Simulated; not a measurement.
## Pd(100) / 4 layers Cr(100) / Pd(100): conductance against the smearing width

Wanted: the least effort in the smearing width that serves for the transmission of Pd(100) / 4 layers Cr(100) / Pd(100).

Main program and level: unnamed code; plane-wave DFT, PBE, PAW files; ballistic transport by layer matching (Landauer), zero bias.

## 1. The structure

The cell holds 12 atoms: 8 Pd and 4 Cr. Cell: a = 2.751 Å, b = 2.751 Å, c = 21.900 Å, α = 90.0°, β = 90.0°, γ = 90.0°. It derives from Pd and Cr. Regions: lead, 8 atoms (8 Pd); films, 4 atoms (4 Cr). The structure is stacked along c, and the current runs across the ab planes.

## 2. Rung 1

This rung of a ladder sets the smearing width to 0.4 eV, coarser than advised. Energies from -0.27 to 0.27 eV in steps of 0.036 eV cover the slope of the Fermi function at 300 K, so the program can form a conductance.

input.yaml

```yaml
crystal:
  lattice:
    - [2.7505039575, 0.0, 0.0]
    - [0.0, 2.7505039575, 0.0]
    - [0.0, 0.0, 21.900028959]
  atoms:
    - { symbol: Pd, position: [0.0, 0.0, 0.0444040509] }
    - { symbol: Pd, position: [0.5, 0.5, 0.1332121526] }
    - { symbol: Pd, position: [0.0, 0.0, 0.2220202544] }
    - { symbol: Pd, position: [0.5, 0.5, 0.3108283561] }
    - { symbol: Cr, position: [0.0, 0.0, 0.3914243052] }
    - { symbol: Cr, position: [0.5, 0.5, 0.4638081017] }
    - { symbol: Cr, position: [0.0, 0.0, 0.5361918983] }
    - { symbol: Cr, position: [0.5, 0.5, 0.6085756948] }
    - { symbol: Pd, position: [0.0, 0.0, 0.6891716439] }
    - { symbol: Pd, position: [0.5, 0.5, 0.7779797456] }
    - { symbol: Pd, position: [0.0, 0.0, 0.8667878474] }
    - { symbol: Pd, position: [0.5, 0.5, 0.9555959491] }
kpoints:
  mp_grid: { grid: [11, 11, 2] }
hamiltonian:
  xc: pbe
scf:
  occupations: { method: fermi_dirac, width: 0.4 }
output:
  transmission:
    leads: [[0, 1]]
    kmesh: [18, 18]
    e_range: [-0.27, 0.27]
    de: 0.036
```

The run is started by

```console
$ dft run input.yaml --threads 4 --pin off --max-ram 8192MiB --backend cpu --events-out ev --progress --plain --runs-dir out
```

Numbers of over 12 decimals in the logs are rounded to 6 here.

Output:

```text
band count auto-derived: 130 (N_el = 200.0; filled up to band 100; 120 by the electrons, moments and atoms)
Engine: dft, aarch64-unknown-linux-gnu
Pseudopotentials: kind: paw
Pseudopotential: Pd, paw, valence charge 18, recommended cutoff 420 eV (normal), Pd.paw
Pseudopotential: Cr, paw, valence charge 14, recommended cutoff 420 eV (normal), Cr.paw
Functional definition: PBE
  parameter kappa = 0.804
  parameter beta = 0.066725
  exchange = pbe_x(kappa = kappa, mu = beta*pi^2/3)
  correlation = pbe_c(beta = beta)
Crystal: 12 atoms, lattice volume = 165.680 Å³
Basis set: ecut = 420 eV, 3293 PW (Γ)
Bands: 130, of which v1, the nominal top of the filled ones, is band 100 counted from 1 (99 counted from 0)
Symmetry: 16 space group operations
Space group: P4/nmm (ITA 129), of the structure as read, at distance tolerance 5.5e-5 Å
k-points: 42 of 242
Non-local potential: Pd, projectors of the file, l = 0: 2, l = 1: 2, l = 2: 2, l = 3: 1
Non-local potential: Cr, projectors of the file, l = 0: 3, l = 1: 2, l = 2: 3, l = 3: 1
PAW form: soft (Blöchl's): semilocal exchange-correlation on the pseudo side does not see the compensation charge
PAW one-centre angular grid: Pd, 590 points (default); XC on 64 Gauss nodes
PAW one-centre angular grid: Cr, 590 points (default); XC on 64 Gauss nodes
Initial density: superposition of atomic densities (neutral atoms: chi_scale 0, normalization atom), corrected by the library's trained network
Initial wavefunctions: pseudopotential atomic-orbital guess
Functional: x = pbe(κ = 0.804, μ = 0.219515), c = pbe(β = 0.066725)
SCF iter   1: F=—  HF=-69297.919837 eV  |F-HF|=—  |Δ(HF+E_count)|=         —  Δρ=7.97e-2  dr2=2.23e2  ethr=1.77e-3  ⟨swp⟩=4.9  Hψ=17327  notcnv=0
preconditioner: auto → Kerker (q_TF=auto, 2.815 Å⁻¹)  [metal: Δε(μ)=0.004 eV  Ē_g=7.684 eV  σ=0.400 eV  W_gap=0.00  n_scr=62 (ndim 8)  ℏωp=29.4 eV  f_vac=0.000  D(μ)=16.88/eV (n_scr^D=204)]
SCF iter   2: F=—  HF=-69297.294053 eV  |F-HF|=—  |Δ(HF+E_count)|=   6.26e-1  Δρ=3.61e-2  dr2=6.94e1  ethr=1.77e-3  ⟨swp⟩=1.0  Hψ=6300  notcnv=0
SCF iter   3: F=—  HF=-69297.004752 eV  |F-HF|=—  |Δ(HF+E_count)|=   2.89e-1  Δρ=9.43e-3  dr2=7.59e0  ethr=1.77e-3  ⟨swp⟩=1.0  Hψ=5432  notcnv=0
SCF iter   4: F=—  HF=-69296.963760 eV  |F-HF|=—  |Δ(HF+E_count)|=   4.10e-2  Δρ=1.83e-3  dr2=1.27e-1  ethr=1.77e-3  ⟨swp⟩=1.0  Hψ=6260  notcnv=0
SCF iter   5: F=—  HF=-69296.960586 eV  |F-HF|=—  |Δ(HF+E_count)|=   3.17e-3  Δρ=6.15e-4  dr2=3.14e-3  ethr=6.35e-5  ⟨swp⟩=1.0  Hψ=5474  notcnv=0
SCF iter   6: F=—  HF=-69296.960406 eV  |F-HF|=—  |Δ(HF+E_count)|=   1.80e-4  Δρ=2.10e-4  dr2=1.47e-3  ethr=1.57e-6  ⟨swp⟩=1.0  Hψ=5434  notcnv=0
SCF iter   7: F=—  HF=-69296.960371 eV  |F-HF|=—  |Δ(HF+E_count)|=   3.45e-5  Δρ=7.49e-5  dr2=1.43e-4  ethr=7.37e-7  ⟨swp⟩=1.0  Hψ=5434  notcnv=0
SCF iter   8: F=—  HF=-69296.960358 eV  |F-HF|=—  |Δ(HF+E_count)|=   1.37e-5  Δρ=2.47e-5  dr2=1.28e-5  ethr=7.16e-8  ⟨swp⟩=1.0  Hψ=5434  notcnv=0
SCF iter   9: F=—  HF=-69296.960354 eV  |F-HF|=—  |Δ(HF+E_count)|=   3.36e-6  Δρ=1.03e-5  dr2=6.57e-7  ethr=6.38e-9  ⟨swp⟩=1.0  Hψ=5438  notcnv=0
SCF iter  10: F=-69296.960354 eV  HF=-69296.960354 eV  |F-HF|=3.54e-8  |Δ(HF+E_count)|=   3.98e-8  Δρ=2.73e-6  dr2=4.11e-8  ethr=5.00e-11  ⟨swp⟩=4.2  Hψ=12266  notcnv=0
the search or the solves at the SCF's close seem to have found levels that the self-consistency loop had missed (the run counts 1). By its estimate they hold under 1e-12 electrons; where the run keeps them, the occupations were computed again with them
SCF 1 converged in 10 iterations: F = -69296.960354 eV  dr2 = 4.11e-8
  greatest PAW one-centre occupation: 1.000 electrons in one spin orbital (limit 2), on the Cr atom at site 6 (counted from 0), in its partial waves of l = 0
transmission: 184 of 1815 steps passed
transmission: 363 of 1815 steps passed
[...]
transmission: 1815 of 1815 steps passed
SCF converged after 10 iterations
Free energy (F): -69296.960354 eV
Harris-Foulkes:  -69296.960354 eV  (|F-HF|=3.54e-8)
Internal energy: -69289.486432 eV  (E = F + TS)
E sigma→0 (E₀):  -69293.223393 eV
Entropy (-TS):   -7.473923 eV (-622.827 meV/atom)
Fermi energy:    19.788187 eV
--- Per-component energies (eV) ---
  E_band       = -1698.604226
  E_kinetic    = 5485.505483
  E_local      = -19007.477462  (includes V_loc(G=0)·N_el)
  E_nonlocal   = 2052.779513
  E_hartree    = 7886.218550
  E_xc         = -1910.831562
  E_vxc        = -2409.481232  (∫ρ·V_xc dr)
  E_paw        = -34781.188871  (= ΣΔE_a)
  E_vpaw       = -3592.368335  (= ΣTr[D̂ρ^β])
  E_aug_tail   = 0.003383  (compensation charges beyond the density's cutoff)
  E_ewald      = -29014.495465
  E_smearing   = -7.473923  (= −TS)
  E_closure    = -0.000000  (closes the sum)
  Σ components = -69296.960354   (vs F -69296.960354, Δ=0.00e0)
--- Band table (eV; the first three rows and the last of 42) ---
  k-point 0: bands = [... 96 lower, 19.2384, 19.2509, 19.2509, 19.3864, 19.5143, 19.5682, 19.5682, 19.8795, ... 26 higher]
  k-point 1: bands = [... 96 lower, 19.1449, 19.1449, 19.2388, 19.3863, 19.4187, 19.6210, 19.6210, 19.8566, ... 26 higher]
  k-point 2: bands = [... 96 lower, 19.1588, 19.1813, 19.1918, 19.3172, 19.4083, 19.5909, 19.6091, 19.6937, ... 26 higher]
  k-point 41: bands = [... 96 lower, 19.7031, 19.7128, 20.9863, 21.0777, 21.1011, 21.1812, 21.4445, 21.5225, ... 26 higher]
--- Transmission ---
  basis      : 69 plane waves across, 33 finite elements along
  points     : 55, standing for a mesh of 18 x 18
  filling    : by the input's occupations and mesh, since the crystals that have channels conduct as metals do. If one of these is a semiconductor, that mesh has misplaced its level
  energies   : 16 from -0.270000 to 0.270000 eV about the Fermi level, 0.036000 eV apart; the leads are filled to 0.000000 eV, and channels, transmission and decay are at 0.018000 eV
  crystal 0  : Pd1, at the sites [0, 1], period 1.9449 Å, over 15.56 Å; its Hamiltonian steps by up to 0.8 meV
    offset         : up to 0.0000 Å between an atom of the period and one for which it stands
    filled         : the energies don't show the level at which it is neutral, so that its conductances can be far off (widen output.transmission.e_range or lay more layers, and without a second SCF fill by fermi_dirac at their temperature on more k-points)
    channels       : 6.450617e-1 a spin
    conductance    : 7.5180e14 S/m² at 300 K; may be off by some 0.0 % by where its bands' edges are placed, 12.8 % from the k-mesh
    slowest decay  : 0.0220 /Å at (0.5000, 0.5000)
  junction   : crystal 0 to crystal 0, 0.70 to 20.65 Å
    transmission   : 2.899333e-1 a spin
    conductance    : 3.0297e14 S/m² at 300 K (2.6867e14 on every other point, 3.0315e14 on every other energy)
    error estimate : 0.1 % from the energy spacing and 0.0 % from band edges of the leads and from resonances (wavevectors taken as independent; lower de), 18.2 % from the k-mesh, 0.9 % from the steps of its leads' Hamiltonians or their offsets (lay more layers)
    resistance     : 1.9706e-3 Ω µm² beyond half of each lead's own
```

The job ended after 46 s (4 threads of Arm Neoverse V1, shared host; peak memory 1.1 GiB; 2.8 min of CPU time).

The run finished; it serves as a test, and its numbers are not taken as the result.

## 3. Rung 2

This rung of a ladder sets the smearing width to 0.2 eV, coarser than advised.

input.yaml: that of step 2 with these lines changed.

```diff
@@ -23,3 +23,3 @@
 scf:
-  occupations: { method: fermi_dirac, width: 0.4 }
+  occupations: { method: fermi_dirac, width: 0.2 }
 output:
```

Output:

```text
[...]
Crystal: 12 atoms, lattice volume = 165.680 Å³
Basis set: ecut = 420 eV, 3293 PW (Γ)
Bands: 123, of which v1, the nominal top of the filled ones, is band 100 counted from 1 (99 counted from 0)
Symmetry: 16 space group operations
[...]
k-points: 42 of 242
[...]
SCF iter   1: F=—  HF=-69294.518124 eV  |F-HF|=—  |Δ(HF+E_count)|=         —  Δρ=5.92e-2  dr2=1.37e2  ethr=1.77e-3  ⟨swp⟩=5.0  Hψ=17288  notcnv=0  defer=12
[...]
SCF iter  11: F=-69294.022654 eV  HF=-69294.022654 eV  |F-HF|=7.54e-9  |Δ(HF+E_count)|=   1.19e-9  Δρ=7.17e-7  dr2=7.75e-9  ethr=5.00e-11  ⟨swp⟩=2.0  Hψ=7673  notcnv=0
SCF 1 converged in 11 iterations: F = -69294.022654 eV  dr2 = 7.75e-9
[...]
transmission: 184 of 1815 steps passed
transmission: 363 of 1815 steps passed
[...]
transmission: 1815 of 1815 steps passed
SCF converged after 11 iterations
Free energy (F): -69294.022654 eV
[...]
Internal energy: -69291.898391 eV  (E = F + TS)
E sigma→0 (E₀):  -69292.960523 eV
Entropy (-TS):   -2.124263 eV (-177.022 meV/atom)
Fermi energy:    19.666304 eV
[...]
--- Band table (eV; the first three rows and the last of 42) ---
  k-point 0: bands = [... 96 lower, 19.2582, 19.2582, 19.3223, 19.4693, 19.5012, 19.5626, 19.5626, 19.7676, ... 19 higher]
  k-point 1: bands = [... 96 lower, 19.1579, 19.1579, 19.3230, 19.3852, 19.4690, 19.6912, 19.6912, 19.7198, ... 19 higher]
  k-point 2: bands = [... 96 lower, 19.1643, 19.2014, 19.2095, 19.2456, 19.4717, 19.4800, 19.5130, 19.7156, ... 19 higher]
  k-point 41: bands = [... 96 lower, 19.7864, 19.7935, 20.8892, 20.8972, 20.9244, 21.0608, 21.2838, 21.3385, ... 19 higher]
--- Transmission ---
  basis      : 69 plane waves across, 33 finite elements along
  points     : 55, standing for a mesh of 18 x 18
[...]
filled         : 96.8 meV over the level at which it is neutral
    channels       : 1.175926e0 a spin
[...]
slowest decay  : 0.0582 /Å at (0.4444, 0.0000)
  junction   : crystal 0 to crystal 0, 0.70 to 20.65 Å
    transmission   : 4.289227e-1 a spin
[...]
resistance     : 1.7732e-3 Ω µm² beyond half of each lead's own
```

Run time: 50 s. Hardware: 4 threads; peak memory 1 GiB.

The run finished; it serves as a test, and its numbers are not taken as the result.

## 4. Rung 3

This rung of a ladder sets the smearing width to 0.1 eV.

input.yaml: that of step 3 with these lines changed.

```diff
@@ -23,3 +23,3 @@
 scf:
-  occupations: { method: fermi_dirac, width: 0.2 }
+  occupations: { method: fermi_dirac, width: 0.1 }
 output:
```

Output:

```text
[...]
Crystal: 12 atoms, lattice volume = 165.680 Å³
Basis set: ecut = 420 eV, 3293 PW (Γ)
Bands: 120, of which v1, the nominal top of the filled ones, is band 100 counted from 1 (99 counted from 0)
Symmetry: 16 space group operations
[...]
k-points: 42 of 242
[...]
SCF iter   1: F=—  HF=-69293.562416 eV  |F-HF|=—  |Δ(HF+E_count)|=         —  Δρ=5.50e-2  dr2=1.20e2  ethr=1.77e-3  ⟨swp⟩=4.9  Hψ=16884  notcnv=0  defer=20
[...]
SCF iter  10: F=-69293.173493 eV  HF=-69293.173493 eV  |F-HF|=8.08e-8  |Δ(HF+E_count)|=   4.56e-8  Δρ=3.04e-6  dr2=8.67e-8  ethr=5.00e-11  ⟨swp⟩=4.7  Hψ=10270  notcnv=0
SCF 1 converged in 10 iterations: F = -69293.173493 eV  dr2 = 8.67e-8
[...]
transmission: 184 of 1815 steps passed
transmission: 363 of 1815 steps passed
[...]
transmission: 1815 of 1815 steps passed
SCF converged after 10 iterations
Free energy (F): -69293.173493 eV
[...]
Internal energy: -69292.546164 eV  (E = F + TS)
E sigma→0 (E₀):  -69292.859829 eV
Entropy (-TS):   -0.627329 eV (-52.277 meV/atom)
Fermi energy:    19.620960 eV
[...]
--- Band table (eV; the first three rows and the last of 42) ---
  k-point 0: bands = [... 96 lower, 19.2785, 19.2785, 19.3558, 19.4991, 19.4999, 19.5342, 19.5342, 19.6920, ... 16 higher]
  k-point 1: bands = [... 96 lower, 19.1739, 19.1739, 19.3567, 19.3761, 19.4994, 19.6755, 19.6755, 19.6920, ... 16 higher]
  k-point 2: bands = [... 96 lower, 19.1061, 19.2164, 19.2182, 19.2768, 19.4238, 19.4772, 19.5069, 19.7401, ... 16 higher]
  k-point 41: bands = [... 96 lower, 19.8192, 19.8264, 20.8339, 20.8456, 20.8714, 21.0176, 21.2223, 21.2639, ... 16 higher]
--- Transmission ---
  basis      : 69 plane waves across, 33 finite elements along
  points     : 55, standing for a mesh of 18 x 18
[...]
filled         : 32.0 meV over the level at which it is neutral
    channels       : 1.447531e0 a spin
[...]
slowest decay  : 0.0499 /Å at (0.5000, 0.0000)
  junction   : crystal 0 to crystal 0, 0.70 to 20.65 Å
    transmission   : 4.514595e-1 a spin
[...]
resistance     : 1.7104e-3 Ω µm² beyond half of each lead's own
```

The job ended after 52 s (4 threads; peak memory 1 GiB).

This run has no spin polarisation, although Cr can carry a moment.

This step gave:

| Item | Value |
| --- | --- |
| free energy | -69293.1735 eV |
| energy at zero smearing | -69292.8598 eV |
| Fermi energy | 19.62 eV |
| cell area | 7.565 Å² |
| step of the lead's potential | 24.1 meV |
| ballistic conductance of the lead | 1.59e15 S/m² |
| estimated errors of the lead's conductance | 0, 11.2, 10.5 % (band edges, k-mesh, distance from neutral) |
| lead conductance per cell | 1.555 G₀ |
| conductance of the junction | 4.28e14 S/m² |
| junction conductance per cell | 0.4176 G₀ |
| estimated errors of the junction's conductance | 0.7, 1.7, 13.8, 30.9, 1.3 % (energy step, band edges, k-mesh, leads' steps, distance from neutral) |
| area resistance that the stack adds (contact term taken off, spin by spin) | 1.710 fΩ m² |

Per spin. Table of transmission, zone mean by energy, zero at the Fermi level:

```
energy (eV)  transmission, zone mean
     -0.270                    0.512
     -0.234                    0.496
     -0.198                    0.502
     -0.162                    0.500
     -0.126                    0.488
     -0.090                    0.449
     -0.054                    0.437
     -0.018                    0.405
      0.018                    0.451
      0.054                    0.384
      0.090                    0.376
      0.126                    0.375
      0.162                    0.360
      0.198                    0.334
      0.234                    0.337
      0.270                    0.339
```

The lead's potential steps by 24 meV from period to period, small in itself. The program estimates the junction's conductance to 14 % from the k-mesh, 1.3 % from the leads' distance from neutral and 31 % from their steps; more lead layers would test the latter.

## 5. Rung 4

This rung of a ladder sets the smearing width to 0.05 eV.

input.yaml: that of step 4 with these lines changed.

```diff
@@ -23,3 +23,3 @@
 scf:
-  occupations: { method: fermi_dirac, width: 0.1 }
+  occupations: { method: fermi_dirac, width: 0.05 }
 output:
```

Output:

```text
[...]
Crystal: 12 atoms, lattice volume = 165.680 Å³
Basis set: ecut = 420 eV, 3293 PW (Γ)
Bands: 120, of which v1, the nominal top of the filled ones, is band 100 counted from 1 (99 counted from 0)
Symmetry: 16 space group operations
[...]
k-points: 42 of 242
[...]
--- Transmission ---
  basis      : 69 plane waves across, 33 finite elements along
  points     : 55, standing for a mesh of 18 x 18
[...]
filled         : 10.1 meV over the level at which it is neutral
    channels       : 1.645062e0 a spin
[...]
slowest decay  : 0.0415 /Å at (0.5000, 0.0000)
  junction   : crystal 0 to crystal 0, 0.70 to 20.65 Å
    transmission   : 4.583755e-1 a spin
[...]
resistance     : 1.6481e-3 Ω µm² beyond half of each lead's own
[key lines of the parts left out:]
SCF converged after 10 iterations
Free energy (F): -69292.922544 eV
Fermi energy:    19.602346 eV
```

It took 51 s on 4 threads; peak memory 1 GiB; 3 min of CPU time.

This step gave:

- free energy: -69292.9225 eV
- energy at zero smearing: -69292.8310 eV
- Fermi energy: 19.60 eV
- step of the lead's potential: 31.5 meV
- ballistic conductance of the lead: 1.71e15 S/m²
- estimated errors of the lead's conductance: 0, 11.2, 3.1 % (band edges, k-mesh, distance from neutral)
- lead conductance per cell: 1.668 G₀
- conductance of the junction: 4.48e14 S/m²
- junction conductance per cell: 0.4371 G₀
- estimated errors of the junction's conductance: 0.5, 0.1, 13.1, 44.3, 0.8 % (energy step, band edges, k-mesh, leads' steps, distance from neutral)
- area resistance that the stack adds (contact term taken off, spin by spin): 1.648 fΩ m²

The conductance of the junction is 4.5e14 S/m², 4.7 % over the 4.3e14 S/m² of the last finished run, within the error estimates, leads' steps apart, of 14 and 13 %. The estimate from the leads' steps, 44 %, is larger still.

(Continued in part 2 of 2.)

[Logs are printed without paths, hosts, clocks, repeated set-up lines and the standing remarks that a program may print on its own settings, such as how far it seeks lower states.]

[Hosts, paths, dates, database ids (printed as entryN), source tags and the programs' standing remarks are cut or masked in the printed files.]
